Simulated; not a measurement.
# CaO, rock salt: band edges under a change of volume

How fast do the gaps move when the cell is scaled evenly? The geometries come from the semilocal relaxation.

Calculated with an electronic-structure code, HSE06, PAW files of the set soft_1, cutoff 600 eV, Fermi–Dirac smearing 0.02 eV, k-mesh 7×7×7, no spin polarisation, no spin-orbit coupling.

Reference cell, relaxed at zero pressure with PBEsol (Fm-3m): a = 3.3706 Å, b = 3.3706 Å, c = 3.3706 Å, α = 60.00°, β = 60.00°, γ = 60.00°.

```
atom       x       y       z
  Ca  0.0000  0.0000  0.0000
   O  0.5000  0.5000  0.5000
```

Levels are read on the k-mesh and along lines from Γ to X = (0.5, 0, 0.5), L = (0.5, 0.5, 0.5), K = (0.375, 0.375, 0.75) and W = (0.5, 0.25, 0.75) in the reciprocal basis of this cell (the letters only name these points), and count from the highest filled level.

| ln(V/V0) | gap (eV) | direct gap at Γ (eV) | lowest empty at X (eV) |
| --- | --- | --- | --- |
| −0.0619 | 5.288 | 7.049 | 5.288 |
| −0.0408 | 5.298 | 6.847 | 5.298 |
| −0.0202 | 5.305 | 6.653 | 5.305 |
| 0.0000 | 5.309 | 6.467 | 5.309 |
| 0.0198 | 5.311 | 6.289 | 5.311 |
| 0.0583 | 5.309 | 5.953 | 5.309 |

**Question.** Fit the lowest empty level at X and give it at ln(V/V0) = 0.0392, a row left out above.

A straight line through the 6 rows: the means are −0.007467 for ln(V/V0) and 5.3033 for the level, Σ(Δx)² = 0.009361 and ΣΔxΔy = 0.001615, so the slope is 0.001615/0.009361 = 0.1726 and the intercept 5.3033 − (0.1726)(−0.007467) = 5.3046.

The slope is the volume deformation potential of this gap, 0.17 eV, as a mean over the range. The line gives 5.311 eV. The run itself gives 5.311 eV, so the estimate misses by 0.000 eV; the fitted rows themselves lie up to 0.006 eV off the law.

The rows curve: the slope runs from 0.47 between the first two to −0.05 eV between the last two, so the line is a mean over the range.

The gap lies below the direct one at Γ in every row.

Wall times in the study that this comes from, which may hold more runs than are used here (CaO, 2 atoms, cutoff 600 eV), all on 8 threads of Arm Neoverse V1, shared host:

| run | level | k-mesh | runs | wall time |
| --- | --- | --- | --- | --- |
| cell relaxation | PBEsol | 10×10×10 | 1 | 2 s |
| relaxation of atoms and bands | PBEsol | 10×10×10 | 7 | 1 to 1.6 s each |
| SCF and bands | HSE06 | 7×7×7 | 7 | 2.7 to 2.9 min each |

[Logs are printed without paths, hosts, clocks, repeated set-up lines and the standing remarks that a program may print on its own settings, such as how far it seeks lower states.]
